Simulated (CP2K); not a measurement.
# Core excitations of ethylene sulfite, part 2 of 2

Aim: the absorption lines of gas-phase ethylene sulfite (S L₂,₃ edge), atom by atom, and how they depend on functional, basis and the core-level correction.

CP2K 2026.2; core excitations of ethylene sulfite by linear-response TDDFT with core-valence separation.

So far. Step 2 (Relaxing the start structure): The optimisation converged. Bond lengths (Å): O1–S2 1.458, S2–O3 1.674, S2–O6 1.664, O3–C4 1.456, C4–C5 1.523, C5–O6 1.459, C–H 1.095 to 1.099. Step 4 (GW2X correction, S L₂,₃ edge): The lowest line over the strength cut lies at 169.80 eV, against 166.22 eV (PBEh(45%), aug-cc-pVDZ).

**5. Another functional, S L₂,₃ edge**

Level of this step: core excitations by linear-response TDDFT with core-valence separation, all-electron GAPW, PBE0, spin-orbit coupling (CP2K).

Changed: functional from PBEh(45%) to PBE0.

File run.inp:

```
&GLOBAL
  PROJECT mol
  RUN_TYPE ENERGY
  PRINT_LEVEL LOW
  PREFERRED_DIAG_LIBRARY SCALAPACK
&END GLOBAL
&FORCE_EVAL
  &DFT
    BASIS_SET_FILE_NAME EMSL_BASIS_SETS
    POTENTIAL_FILE_NAME POTENTIAL
    AUTO_BASIS RI_XAS MEDIUM
    CHARGE 0
    &MGRID
      CUTOFF 300
      REL_CUTOFF 50
      NGRIDS 5
    &END MGRID
    &QS
      METHOD GAPW
    &END QS
    &POISSON
      PERIODIC NONE
      PSOLVER WAVELET
    &END POISSON
    &SCF
      SCF_GUESS ATOMIC
      EPS_SCF 1.0E-07
      MAX_SCF 60
    &END SCF
    &RELATIVISTIC
      METHOD ZORA
      ZORA_TYPE MP
      TRANSFORMATION ATOM
    &END RELATIVISTIC
    &XC
      &XC_FUNCTIONAL
        &HYB_GGA_XC_PBEH
        &END HYB_GGA_XC_PBEH
      &END XC_FUNCTIONAL
      &HF
        FRACTION 0.25
        &MEMORY
          MAX_MEMORY 3600
        &END MEMORY
      &END HF
    &END XC
    &XAS_TDP
      &DONOR_STATES
        DEFINE_EXCITED BY_INDEX
        ATOM_LIST 2
        STATE_TYPES 2p
        N_SEARCH 10
        LOCALIZE
      &END DONOR_STATES
      TAMM_DANCOFF T
      N_EXCITED 16
      EXCITATIONS RCS_SINGLET
      EXCITATIONS RCS_TRIPLET
      SOC
      GRID S 150 200
      &KERNEL
        RI_REGION 3
        &XC_FUNCTIONAL
          &HYB_GGA_XC_PBEH
          &END HYB_GGA_XC_PBEH
        &END XC_FUNCTIONAL
        &EXACT_EXCHANGE
          FRACTION 0.25
        &END EXACT_EXCHANGE
      &END KERNEL
    &END XAS_TDP
    &LOCALIZE
    &END LOCALIZE
  &END DFT
  &SUBSYS
    &CELL
      ABC 13 13 13
      PERIODIC NONE
    &END CELL
    &TOPOLOGY
      &CENTER_COORDINATES
      &END CENTER_COORDINATES
    &END TOPOLOGY
    &COORD
      O     2.541262   -0.002134   -0.369723
      S     1.403648   -0.674344   -0.985846
      O     0.494504   -1.337434    0.253311
      C    -0.668349   -0.530255    0.593560
      C    -0.470360    0.801688   -0.118477
      O     0.226127    0.443840   -1.349163
      H    -1.565294   -1.058823    0.242420
      H    -0.697669   -0.423432    1.685114
      H     0.146645    1.501235    0.462469
      H    -1.410515    1.279660   -0.413664
    &END COORD
    &KIND O
      BASIS_SET aug-cc-pVDZ
      POTENTIAL ALL
    &END KIND
    &KIND S
      BASIS_SET aug-cc-pVDZ
      POTENTIAL ALL
    &END KIND
    &KIND C
      BASIS_SET aug-cc-pVDZ
      POTENTIAL ALL
    &END KIND
    &KIND H
      BASIS_SET aug-cc-pVDZ
      POTENTIAL ALL
    &END KIND
  &END SUBSYS
&END FORCE_EVAL
```

Command:

```
$ OMP_NUM_THREADS=2 cp2k.psmp -i run.inp -o run.out
```

Numbers of over 12 decimals in the logs are rounded to 6 here.

Output:

```text
 [... SCF ...]
 Total energy:                                              -703.788694
 [...]
  # Start of calculations for donor state of type 2p for atom   2 of kind S
    The following localized MO(s) have been associated with the donor state(s)
    based on the overlap with the components of a minimal STO basis:
                                             Spin   MO index     overlap(sum)
                                                1          8          1.56578
[...]
1        10      1.000
    Calculations done:
    First singlet XAS excitation energy (eV):                163.024901
    First triplet XAS excitation energy (eV):                162.760893
    First SOC XAS excitation energy (eV):                    162.409618
  !===========================================================================!
  !     End of TDDFPT driven X-rays absorption spectroscopy calculations      !
  !===========================================================================!
 ENERGY| Total FORCE_EVAL ( QS ) energy [hartree]           -703.788694
```

It took 73 s on 2 threads of Arm Neoverse V1, shared host; peak memory 1.8 GiB.

The lowest line over the strength cut lies at 162.64 eV, against 166.22 eV (PBEh(45%), aug-cc-pVDZ).

**6. Another basis, S L₂,₃ edge**

Changed: basis from aug-cc-pVDZ to pc-1.

File run.inp:

```
&GLOBAL
  PROJECT mol
  RUN_TYPE ENERGY
  PRINT_LEVEL LOW
  PREFERRED_DIAG_LIBRARY SCALAPACK
&END GLOBAL
&FORCE_EVAL
  &DFT
    BASIS_SET_FILE_NAME EMSL_BASIS_SETS
    POTENTIAL_FILE_NAME POTENTIAL
    AUTO_BASIS RI_XAS MEDIUM
    CHARGE 0
    &MGRID
      CUTOFF 300
      REL_CUTOFF 50
      NGRIDS 5
    &END MGRID
    &QS
      METHOD GAPW
    &END QS
    &POISSON
      PERIODIC NONE
      PSOLVER WAVELET
    &END POISSON
    &SCF
      SCF_GUESS ATOMIC
      EPS_SCF 1.0E-07
      MAX_SCF 60
    &END SCF
    &RELATIVISTIC
      METHOD ZORA
      ZORA_TYPE MP
      TRANSFORMATION ATOM
    &END RELATIVISTIC
    &XC
      &XC_FUNCTIONAL
        &HYB_GGA_XC_PBEH
          _BETA 0.45
        &END HYB_GGA_XC_PBEH
      &END XC_FUNCTIONAL
      &HF
        FRACTION 0.45
        &MEMORY
          MAX_MEMORY 3600
        &END MEMORY
      &END HF
    &END XC
    &XAS_TDP
      &DONOR_STATES
        DEFINE_EXCITED BY_INDEX
        ATOM_LIST 2
        STATE_TYPES 2p
        N_SEARCH 10
        LOCALIZE
      &END DONOR_STATES
      TAMM_DANCOFF T
      N_EXCITED 16
      EXCITATIONS RCS_SINGLET
      EXCITATIONS RCS_TRIPLET
      SOC
      GRID S 150 200
      &KERNEL
        RI_REGION 3
        &XC_FUNCTIONAL
          &HYB_GGA_XC_PBEH
            _BETA 0.45
          &END HYB_GGA_XC_PBEH
        &END XC_FUNCTIONAL
        &EXACT_EXCHANGE
          FRACTION 0.45
        &END EXACT_EXCHANGE
      &END KERNEL
    &END XAS_TDP
    &LOCALIZE
    &END LOCALIZE
  &END DFT
  &SUBSYS
    &CELL
      ABC 13 13 13
      PERIODIC NONE
    &END CELL
    &TOPOLOGY
      &CENTER_COORDINATES
      &END CENTER_COORDINATES
    &END TOPOLOGY
    &COORD
      O     2.541262   -0.002134   -0.369723
      S     1.403648   -0.674344   -0.985846
      O     0.494504   -1.337434    0.253311
      C    -0.668349   -0.530255    0.593560
      C    -0.470360    0.801688   -0.118477
      O     0.226127    0.443840   -1.349163
      H    -1.565294   -1.058823    0.242420
      H    -0.697669   -0.423432    1.685114
      H     0.146645    1.501235    0.462469
      H    -1.410515    1.279660   -0.413664
    &END COORD
    &KIND O
      BASIS_SET pc-1
      POTENTIAL ALL
    &END KIND
    &KIND S
      BASIS_SET pc-1
      POTENTIAL ALL
    &END KIND
    &KIND C
      BASIS_SET pc-1
      POTENTIAL ALL
    &END KIND
    &KIND H
      BASIS_SET pc-1
      POTENTIAL ALL
    &END KIND
  &END SUBSYS
&END FORCE_EVAL
```

Output:

```text
 [... SCF ...]
 Total energy:                                              -703.714055
 [...]
  # Start of calculations for donor state of type 2p for atom   2 of kind S
    The following localized MO(s) have been associated with the donor state(s)
    based on the overlap with the components of a minimal STO basis:
                                             Spin   MO index     overlap(sum)
                                                1          8          1.62395
[...]
1        10      1.000
    Calculations done:
    First singlet XAS excitation energy (eV):                165.995250
    First triplet XAS excitation energy (eV):                165.533285
    First SOC XAS excitation energy (eV):                    165.223196
  !===========================================================================!
  !     End of TDDFPT driven X-rays absorption spectroscopy calculations      !
  !===========================================================================!
 ENERGY| Total FORCE_EVAL ( QS ) energy [hartree]           -703.714055
```

The job ended after 52 s (2 threads; peak memory 1.2 GiB; 81 s of CPU time).

The lowest line over the strength cut lies at 165.57 eV, against 166.22 eV (PBEh(45%), aug-cc-pVDZ).

```csv
atom,energy (eV),states,"strength, one atom"
S2 (bonded to 3 O),165.57,2,0.0012
,165.90,1,0.0010
,166.61,1,0.0006
,166.66,1,0.0006
```

**7. The S L₂,₃ edge level by level**

```csv
level,exact exchange (%),S2 (eV)
PBE0,25,162.7
PBEh(45%),45,166.4
PBEh(45%) + GW2X,45,170.0
```

First maxima of the broadened partial spectra.

**8. What came out**

| Property | Result |
| --- | --- |
| S L₂,₃ edge, leading lines, PBEh(45%) + GW2X | S2 171.25 eV |

What this shows: Lines are vertical, at one geometry, with no vibrational structure. GW2X ionisation energies and lines can be off by 1 to 2 eV either way, and a good line position may hide errors that cancel. Rydberg lines, and the discretised continuum above threshold, depend on the basis and the box.

[Banner, clock and machine lines of the logs are left out without a mark of their own.]

[Logs are printed without paths, hosts, clocks, repeated set-up lines and the standing remarks that a program may print on its own settings, such as how far it seeks lower states.]

[Hosts, paths, dates, database ids (printed as entryN), source tags and the programs' standing remarks are cut or masked in the printed files.]
